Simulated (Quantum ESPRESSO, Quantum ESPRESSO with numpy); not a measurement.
# Band extrema and thermoelectric coefficients of CsH (invented, started as wurtzite)

How do electrons and holes move in CsH (invented, started as wurtzite)? Find the band edges, their curvature and the transport coefficients against doping.

Program: Quantum ESPRESSO 7.5. Level of theory: DFT PBE, scalar-relativistic, plane waves, GBRV ultrasoft pseudopotentials. Results are calculated unless marked as measured.

## (1) Set-up

It takes space group P6_3mc (No. 186, hexagonal). Conventional cell: a = 4.712 Å, b = 4.712 Å, c = 7.696 Å, α = 90.00°, β = 90.00°, γ = 120.00°. Nearest to Cs lie 4 H at 2.89 Å. H has 4 Cs at 2.89 Å nearest. Farther neighbours are not listed.

## (2) A first look on a coarse mesh

A coarse mesh with broad smearing shows cheaply whether there is a gap and how far the cell is from rest. The later settings follow from it.

Input file probe.in:

```
 &control
    calculation='scf',
    prefix='x',
    outdir='./tmp',
    pseudo_dir='./pseudo',
    tprnfor=.true.,
    tstress=.true.,
    verbosity='high',
 /
 &system
    ibrav=0,
    nat=4,
    ntyp=2,
    ecutwfc=40.0,
    ecutrho=240.0,
    occupations='smearing',
    smearing='gaussian',
    degauss=0.01,
 /
 &electrons
    conv_thr=1.0d-07,
    mixing_beta=0.7,
    electron_maxstep=100,
 /
ATOMIC_SPECIES
 Cs    132.9055  Cs.upf
 H       1.0080  H.upf
CELL_PARAMETERS angstrom
     4.712493025    0.000000000    0.000000000
    -2.356246513    4.081138675    0.000000000
     0.000000000    0.000000000    7.695500000
ATOMIC_POSITIONS crystal
 Cs     0.333333333   0.666666667   0.000000000
 Cs     0.666666667   0.333333333   0.500000000
 H      0.333333333   0.666666667   0.375000000
 H      0.666666667   0.333333333   0.875000000
K_POINTS automatic
 6 6 4 0 0 0
```

On the command line:

```bash
$ OMP_NUM_THREADS=1 mpirun -n 4 pw.x -nk 4 -in probe.in > probe.out
```

Then come: relaxation; ground state; band mesh and path; bands along a path; search between mesh points; locating the extrema; curvature at the band edges; boltzmann transport at constant relaxation time.

Before running: what should come out for the conduction-band minimum?

CsH (invented, started as wurtzite) has an indirect gap of 2.95 eV at this level, from H to k = (0, 0.36, 0.37), with conductivity masses of 1.6 mₑ (from the curvature) for electrons and 1.7 mₑ (thermal average) for holes. The conduction valley is anisotropic: its heaviest mass is 1.9 times its lightest. The valence top is 2-fold degenerate, so holes have several branches whose masses depend on direction.

```
gap                                                      : 2.953 eV, indirect
valence-band maximum                                     : H
conduction-band minimum                                  : k = (0, 0.36, 0.37)
electron masses (mₑ)                                     : 1.13, 2.07, 2.11
electron valleys                                         : 12
hole valleys                                             : 2
hole masses along [100], from the top branch down (mₑ)   : 2.55, 2.55
hole masses along [001], from the top branch down (mₑ)   : 0.774, 0.774
Seebeck coefficient at 300 K, n-type 1e19 cm⁻³ (x, y, z) : -604, -604, -569 µV/K
Seebeck coefficient at 300 K, p-type 1e19 cm⁻³ (x, y, z) : 498, 498, 510 µV/K
```

At 1e20 cm⁻³ and 300 K the power factor over τ is larger for electrons, by a factor of 1.5; equal relaxation times are assumed, which favours heavy bands. Between 1e17 and 1e18 cm⁻³ the Seebeck coefficient of holes falls by 198 µV/K, the (k/e) ln 10 = 198 µV/K a decade of a non-degenerate gas. At 300 K and 1e18 cm⁻³ the electrons give a Lorenz number of 1.47e-8 V²/K², against 1.86e-8 for one parabolic band: bands that are flat along one direction or narrow against kT pull it down (1.49e-8 in two dimensions). Semilocal functionals usually give gaps that are too small, and light masses that are too light along with them. Spin–orbit coupling is left out, which can shift and split bands of the heavier elements. The structure was built on a prototype and is not known to exist; its stability against other structures was not tested. The relaxation ended in space group P6_3/mmc.

Wall times in the study that this comes from, which may hold more runs than are used here (Quantum ESPRESSO's pw.x, PBE, CsH, 4 atoms, cutoff 40 Ry), all on 4 MPI ranks of Arm Neoverse N1, shared host:

| run | k-mesh | dense mesh | runs | wall time |
| --- | --- | --- | --- | --- |
| SCF | 6×6×4 | – | 2 | 10 to 18 s each |
| cell relaxation | 6×6×4 | – | 1 | 6.3 min |
| states at fixed density | 12×12×10 | 12×12×10 | 1 | 84 s |
| bands at fixed density | – | – | 4 | 17 to 83 s each |

Each time is that of one step. Some steps read the files of earlier runs, which need not all be listed here.

[Launcher and loader lines and one remark on files are left out of these logs.]

[Logs are printed without paths, hosts, clocks, repeated set-up lines and the standing remarks that a program may print on its own settings, such as how far it seeks lower states.]

[Hosts, paths, dates, database ids (printed as entryN), source tags and the programs' standing remarks are cut or masked in the printed files.]
